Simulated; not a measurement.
# What other settings do to the phonons of GaGeHPb (built on the sites of a database entry of CaGaGeH), part 2 of 2

Which inputs matter for the phonons of GaGeHPb (built on the sites of a database entry of CaGaGeH), and which break the run?

DFT PBEsol, scalar-relativistic, plane waves, PAW.

So far, highest frequency on the path or at a solved wavevector (cm⁻¹): step 3 (phonons on a q mesh) 1186.

The structure was built from a prototype and need not be the compound's stable phase.

### 4. Test: SCF threshold 0.001 eV

The change under test: SCF threshold 0.001 eV. Left out, the threshold of a response run is 1e-10 eV or tighter, since second derivatives need a tighter ground state than energies do; the typed value is looser. Against the base run the input also has a 2×2×2 q mesh and a cap on SCF iterations.

Contents of input.yaml:

```yaml
crystal:
  lattice:
    - [4.1969036158, 0.0, 0.0]
    - [-2.0984518079, 3.6346251485, 0.0]
    - [0.0, 0.0, 4.8065094935]
  atoms:
    - { symbol: Pb, position: [0.3333333333, 0.6666666667, 0.011971304] }
    - { symbol: Ga, position: [0.0, 0.0, 0.5638872226] }
    - { symbol: Ge, position: [0.6666666667, 0.3333333333, 0.419165665] }
    - { symbol: H, position: [0.0, 0.0, 0.9237758083] }
kpoints:
  mp_grid: { grid: [12, 12, 10] }
hamiltonian:
  xc: pbesol
scf:
  occupations: { method: methfessel_paxton, width: 0.2 }
  max_iter: 70
  convergence: { dr2_threshold: 0.001 }
output:
  eigenvalues: true
phonons:
  method: dfpt
  qmesh: [2, 2, 2]
  temperatures: { t_max: 1000, t_step: 50 }
  qpath:
    path:
      - [[0.0, 0.0, 0.0], [0.5, 0.0, 0.0], [0.33333333, 0.33333333, 0.0], [0.0, 0.0, 0.0], [0.0, 0.0, 0.5], [0.5, 0.0, 0.5], [0.33333333, 0.33333333, 0.5], [0.0, 0.0, 0.5]]
      - [[0.5, 0.0, 0.5], [0.5, 0.0, 0.0]]
      - [[0.33333333, 0.33333333, 0.5], [0.33333333, 0.33333333, 0.0]]
    npoints: 10
```

Launch:

```
dft run input.yaml --threads 8 --pin off --max-ram 14336MiB --backend cpu --events-out ev --progress --plain --runs-dir out
```

Numbers of over 12 decimals in the logs are rounded to 6 here.

Output:

```text
[...]
Crystal: 4 atoms, lattice volume = 73.319 Å³
Basis set: ecut = 420 eV, 1415 PW (Γ), exchange–correlation on 60×60×72 points (8 copies of the dense FFT grid, shifted against one another)
Bands: 26, of which v1, the nominal top of the filled ones, is band 21 counted from 1 (20 counted from 0)
Symmetry: 6 space group operations
k-points: 162 of 1440 (time reversal used)
[...]
SCF iter   1: F=—  HF=-19766.578231 eV  |F-HF|=—  |Δ(HF+E_count)|=         —  Δρ=3.19e-3  dr2=8.46e-3  ethr=1.77e-3  ⟨swp⟩=5.9  Hψ=17921  notcnv=0
[...]
SCF iter   6: F=-19766.573224 eV  HF=-19766.573226 eV  |F-HF|=1.38e-6  |Δ(HF+E_count)|=   8.95e-6  S|Δr|=    0.00e0  Δρ=4.98e-5  dr2=2.15e-6  ethr=3.97e-8  ⟨swp⟩=11.8  Hψ=40152  notcnv=0
SCF 1 converged in 6 iterations: F = -19766.573224 eV  dr2 = 2.15e-6
[...]
SCF iter   2: F=-19766.573225 eV  HF=-19766.573225 eV  |F-HF|=3.55e-7  |Δ(HF+E_count)|=   2.28e-7  S|Δr|=    0.00e0  Δρ=2.81e-5  dr2=1.07e-6  ethr=5.12e-9  ⟨swp⟩=4.3  Hψ=13019  notcnv=0
SCF 2 converged in 2 iterations: F = -19766.573225 eV  dr2 = 1.07e-6
[...]
SCF converged after 6 iterations
[...]
Free energy (F): -19766.573224 eV
[...]
Internal energy: -19766.577512 eV  (E = F + TS)
E sigma→0 (E₀):  -19766.574296 eV
Entropy (-TS):   0.004288 eV (1.072 meV/atom)
Fermi energy:    9.615100 eV
[...]
--- Band table (eV; the first three rows and the last of 162) ---
  k-point 0: bands = [... 17 lower, 4.8060, 8.9281, 9.4294, 9.4294, 10.6454, 10.6454, 10.6670, 14.9740, ... 1 higher]
  k-point 1: bands = [... 17 lower, 5.2583, 8.9983, 9.4356, 9.4356, 10.6746, 10.7230, 10.7230, 14.6954, ... 1 higher]
  k-point 2: bands = [... 17 lower, 6.0853, 9.2095, 9.4536, 9.4536, 10.6868, 10.9496, 10.9496, 14.1067, ... 1 higher]
  k-point 161: bands = [... 17 lower, 2.5757, 4.3472, 5.2322, 6.3344, 13.8095, 14.0443, 14.6774, 14.9842, ... 1 higher]
[...]
ASR residual: 3.763e-2 → 0.000e0 eV/Å²; symmetrization residual: 5.603e-7 eV/Å²
  ASR residual per site (eV/Å²): 3.76e-2 1.10e-2 1.51e-2 3.12e-3
[...]
--- Phonons (arbitrary-q DFPT): 4 irreducible q on the 2×2×2 mesh ---
[...]
interpolated dispersion: 93 rows × 12 modes
[...]
```

It took 4.7 min on 8 threads of AMD EPYC 7R13 (Zen 3), shared host; peak memory 2.3 GiB.

Numbers from this step:

```yaml
sum_rule_residual_before_enforcement: 0.03763 eV/Å²
lowest_frequency_on_the_path: -29.55 cm⁻¹
highest_frequency_on_the_path_or_at_a_solved_wavevector: 1187 cm⁻¹
lowest_optical_zone_centre_mode: -29.55 cm⁻¹
lowest_mode_on_the_q_mesh_acoustic_modes_at_gamma_apart: -29.55 cm⁻¹
```

Frequencies (cm⁻¹) solved at each irreducible wavevector; negative means imaginary. Frequencies by wavevector, by row:

```tsv
q in reciprocal lattice units	star	mode 1	mode 2	mode 3	mode 4	mode 10	mode 11	mode 12
0 0 0	1	-29.6	-29.6	0	0	469.4	469.4	1152
0 0 -0.5	1	26.2	26.2	66.9	70.2	527.6	527.6	1186
0 -0.5 0	3	15.3	41.8	53.2	61.9	494.4	631.6	1121
0 -0.5 -0.5	3	15.3	22.1	39	68.9	487.1	637	1117
```

Patterns of degenerate modes are one choice out of their space. The modes at Γ (shares of kinetic energy by element, %) (negative means imaginary):

```tsv
mode	frequency (cm⁻¹)	symmetry	Pb %	Ga %	Ge %	H %
1	-29.6	E	40	22	37	1
2	-29.6	E	40	22	37	1
3	0.0	acoustic	59	20	21	0
4	0.0	acoustic	59	20	21	0
5	0.0	acoustic	59	20	21	0
6	79.4	A1	40	18	42	0
7	134.6	A1	1	61	37	0
8	208.2	E	0	58	40	1
9	208.2	E	0	58	40	1
10	469.4	E	0	0	2	98
11	469.4	E	0	0	2	98
12	1151.8	A1	0	1	0	99
```

With SCF threshold 0.001 eV the modes at Γ move by less than 0.1 cm⁻¹. The program converged the ground state far past the typed threshold, as a response run does, so the frequencies hardly move; the sum-rule residuals can still show it.

### 5. Test: a typed displacement of 0.03 Å

The change under test: a typed displacement of 0.03 Å. A short step drowns in force noise and a long one picks up anharmonic terms. Against the base run the input also has finite displacements, to which this key belongs, in place of linear response, in the unit cell.

input.yaml, the sections that differ from step 4:

```yaml
scf:
  occupations: { method: methfessel_paxton, width: 0.2 }
phonons:
  method: fd
  supercell: [1, 1, 1]
  amplitude: 0.03
# crystal, kpoints, hamiltonian, output: as in step 4
```

Output:

```text
[...]
Crystal: 4 atoms, lattice volume = 73.319 Å³
Basis set: ecut = 420 eV, 1415 PW (Γ), exchange–correlation on 60×60×72 points (8 copies of the dense FFT grid, shifted against one another)
Bands: 26, of which v1, the nominal top of the filled ones, is band 21 counted from 1 (20 counted from 0)
Symmetry: 6 space group operations
k-points: 162 of 1440 (time reversal used)
[...]
SCF iter   1: F=—  HF=-19766.578233 eV  |F-HF|=—  |Δ(HF+E_count)|=         —  Δρ=3.19e-3  dr2=8.45e-3  ethr=1.77e-3  ⟨swp⟩=5.9  Hψ=17921  notcnv=0
[...]
SCF iter  10: F=-19766.573225 eV  HF=-19766.573225 eV  |F-HF|=1.89e-10  |Δ(HF+E_count)|=   1.71e-9  S|Δr|=    0.00e0  Δρ=6.78e-7  dr2=6.37e-10  ethr=2.38e-12  ⟨swp⟩=5.1  Hψ=17841  notcnv=0
SCF 1 converged in 10 iterations: F = -19766.573225 eV  dr2 = 6.37e-10
[...]
Symmetry: 2 space group operations
k-points: 398 of 1440 (time reversal used)
[...]
SCF iter  10: F=-19766.570317 eV  HF=-19766.570317 eV  |F-HF|=0.00e0  |Δ(HF+E_count)|=  1.09e-11  S|Δr|=    0.00e0  Δρ=9.47e-8  dr2=1.03e-11  ethr=1.00e-12  ⟨swp⟩=4.1  Hψ=31363  notcnv=0
SCF 2 converged in 10 iterations: F = -19766.570317 eV  dr2 = 1.03e-11
[...]
SCF iter   8: F=-19766.570169 eV  HF=-19766.570169 eV  |F-HF|=7.28e-12  |Δ(HF+E_count)|=  9.46e-11  S|Δr|=    0.00e0  Δρ=1.85e-7  dr2=5.33e-11  ethr=1.00e-12  ⟨swp⟩=4.4  Hψ=37161  notcnv=0
SCF 3 converged in 8 iterations: F = -19766.570169 eV  dr2 = 5.33e-11
[...]
SCF iter   8: F=-19766.572277 eV  HF=-19766.572277 eV  |F-HF|=7.28e-12  |Δ(HF+E_count)|=  1.53e-10  S|Δr|=    0.00e0  Δρ=1.53e-7  dr2=1.75e-11  ethr=1.00e-12  ⟨swp⟩=4.2  Hψ=37236  notcnv=0
SCF 4 converged in 8 iterations: F = -19766.572277 eV  dr2 = 1.75e-11
[...]
SCF iter   7: F=-19766.572238 eV  HF=-19766.572238 eV  |F-HF|=2.55e-11  |Δ(HF+E_count)|=  7.28e-12  S|Δr|=    0.00e0  Δρ=1.37e-7  dr2=1.48e-11  ethr=1.00e-12  ⟨swp⟩=4.0  Hψ=37059  notcnv=0
SCF 5 converged in 7 iterations: F = -19766.572238 eV  dr2 = 1.48e-11
[...]
SCF iter  10: F=-19766.572916 eV  HF=-19766.572916 eV  |F-HF|=7.28e-12  |Δ(HF+E_count)|=  1.09e-11  S|Δr|=    0.00e0  Δρ=1.09e-7  dr2=1.54e-11  ethr=1.00e-12  ⟨swp⟩=4.0  Hψ=36501  notcnv=0
SCF 6 converged in 10 iterations: F = -19766.572916 eV  dr2 = 1.54e-11
[...]
SCF iter   7: F=-19766.572952 eV  HF=-19766.572952 eV  |F-HF|=5.46e-11  |Δ(HF+E_count)|=  2.55e-11  S|Δr|=    0.00e0  Δρ=2.85e-7  dr2=4.89e-11  ethr=1.00e-12  ⟨swp⟩=4.1  Hψ=37165  notcnv=0
SCF 7 converged in 7 iterations: F = -19766.572952 eV  dr2 = 4.89e-11
[...]
SCF iter  10: F=-19766.570957 eV  HF=-19766.570957 eV  |F-HF|=3.64e-12  |Δ(HF+E_count)|=  3.64e-12  S|Δr|=    0.00e0  Δρ=7.02e-8  dr2=6.03e-12  ethr=1.00e-12  ⟨swp⟩=4.0  Hψ=31119  notcnv=0
SCF 8 converged in 10 iterations: F = -19766.570957 eV  dr2 = 6.03e-12
[...]
SCF iter   7: F=-19766.571087 eV  HF=-19766.571087 eV  |F-HF|=4.00e-11  |Δ(HF+E_count)|=  6.04e-10  S|Δr|=    0.00e0  Δρ=2.74e-7  dr2=9.89e-11  ethr=1.00e-12  ⟨swp⟩=3.1  Hψ=40753  notcnv=0
SCF 9 converged in 7 iterations: F = -19766.571087 eV  dr2 = 9.89e-11
SCF converged after 10 iterations
[...]
Free energy (F): -19766.573225 eV
[...]
Internal energy: -19766.577509 eV  (E = F + TS)
E sigma→0 (E₀):  -19766.574296 eV
Entropy (-TS):   0.004284 eV (1.071 meV/atom)
Fermi energy:    9.614951 eV
[...]
--- Forces (eV/Å), atoms counted from 1 ---
  atom   1  Pb    -0.00000000     0.00000000    -0.00074698
  atom   2  Ga     0.00000000     0.00000000    -0.00082805
  atom   3  Ge     0.00000000    -0.00000000     0.00099819
  atom   4  H      0.00000000     0.00000000     0.00057050
  max |Σ_I F_I| component: 6.34e-6 eV/Å
--- Band table (eV; the first three rows and the last of 162) ---
  k-point 0: bands = [... 17 lower, 4.8057, 8.9277, 9.4295, 9.4295, 10.6453, 10.6453, 10.6668, 14.9738, ... 1 higher]
  k-point 1: bands = [... 17 lower, 5.2579, 8.9979, 9.4358, 9.4358, 10.6745, 10.7229, 10.7229, 14.6951, ... 1 higher]
  k-point 2: bands = [... 17 lower, 6.0848, 9.2091, 9.4538, 9.4538, 10.6866, 10.9495, 10.9495, 14.1064, ... 1 higher]
  k-point 161: bands = [... 17 lower, 2.5754, 4.3471, 5.2325, 6.3340, 13.8096, 14.0440, 14.6769, 14.9842, ... 1 higher]
--- Phonons: 8 displaced members + reference (amplitude 0.03 Å, Σ member SCF iterations 67) ---
  symmetry images taken by strict's conditions (phonons.symmetry_images: auto; settled by no image being taken that strict refuses)
  ASR residual: 3.189e-3 → 0.000e0 eV/Å²; symmetrization residual: 2.241e-3 eV/Å²
  largest component of a force at the reference: 1.0e-3 eV/Å
  ASR residual per site (eV/Å²): 1.13e-3 2.63e-3 3.19e-3 5.26e-4
[...]
```

It took 55 s on 8 threads; peak memory 1.1 GiB; 7 min of CPU time.

This step gave:

```
sum-rule residual before enforcement : 0.003189 eV/Å²
lowest optical zone-centre mode      : -29.1 cm⁻¹
```

Patterns of degenerate modes are one choice out of their space. The modes at Γ (shares of kinetic energy by element, %) (negative means imaginary):

```tsv
mode	frequency (cm⁻¹)	symmetry	Pb %	Ga %	Ge %	H %
1	-29.1	E	40	22	37	1
2	-29.1	E	40	22	37	1
3	0.0	acoustic	59	20	21	0
4	0.0	acoustic	59	20	21	0
5	0.0	acoustic	59	20	21	0
6	79.5	A1	40	18	42	0
7	134.6	A1	1	61	37	0
8	208.3	E	0	58	40	1
9	208.3	E	0	58	40	1
10	468.8	E	0	0	2	98
11	468.8	E	0	0	2	98
12	1151.7	A1	0	1	0	99
```

With finite displacements and a typed displacement of 0.03 Å in place of linear response, the modes at Γ move by up to 0.5 cm⁻¹.

### 6. Summary of results

```
highest optical mode at the zone centre (no LO-TO term), base                           : 1152 cm⁻¹
lowest optical zone-centre mode, base                                                   : -29.6 cm⁻¹
highest optical mode at the zone centre (no LO-TO term), SCF threshold 0.001 eV         : 1152 cm⁻¹
lowest optical zone-centre mode, SCF threshold 0.001 eV                                 : -29.6 cm⁻¹
highest optical mode at the zone centre (no LO-TO term), a typed displacement of 0.03 Å : 1152 cm⁻¹
lowest optical zone-centre mode, a typed displacement of 0.03 Å                         : -29.1 cm⁻¹
```

**Reading.** With SCF threshold 0.001 eV the modes at Γ move by less than 0.1 cm⁻¹. The program converged the ground state far past the typed threshold, as a response run does, so the frequencies hardly move; the sum-rule residuals can still show it. With finite displacements and a typed displacement of 0.03 Å in place of linear response, the modes at Γ move by up to 0.5 cm⁻¹. The base run itself has imaginary modes: it ran to its end, but the structure is not a minimum. With no gap, or one that is small against the smearing, the frequencies hang on the k mesh and the smearing, most of all near Kohn anomalies. Spin-orbit coupling is left out, which can matter for the heavy elements here. A phonon run warned that its eigensolver left some bands unconverged in a pass. The starting cell was built on a prototype and not taken from a measurement, so the phase need not exist. These are harmonic frequencies at zero temperature: anharmonic shifts, linewidths and thermal expansion are left out.

[Logs are printed without paths, hosts, clocks, repeated set-up lines and the standing remarks that a program may print on its own settings, such as how far it seeks lower states.]

[Hosts, paths, dates, database ids (printed as entryN), source tags and the programs' standing remarks are cut or masked in the printed files.]
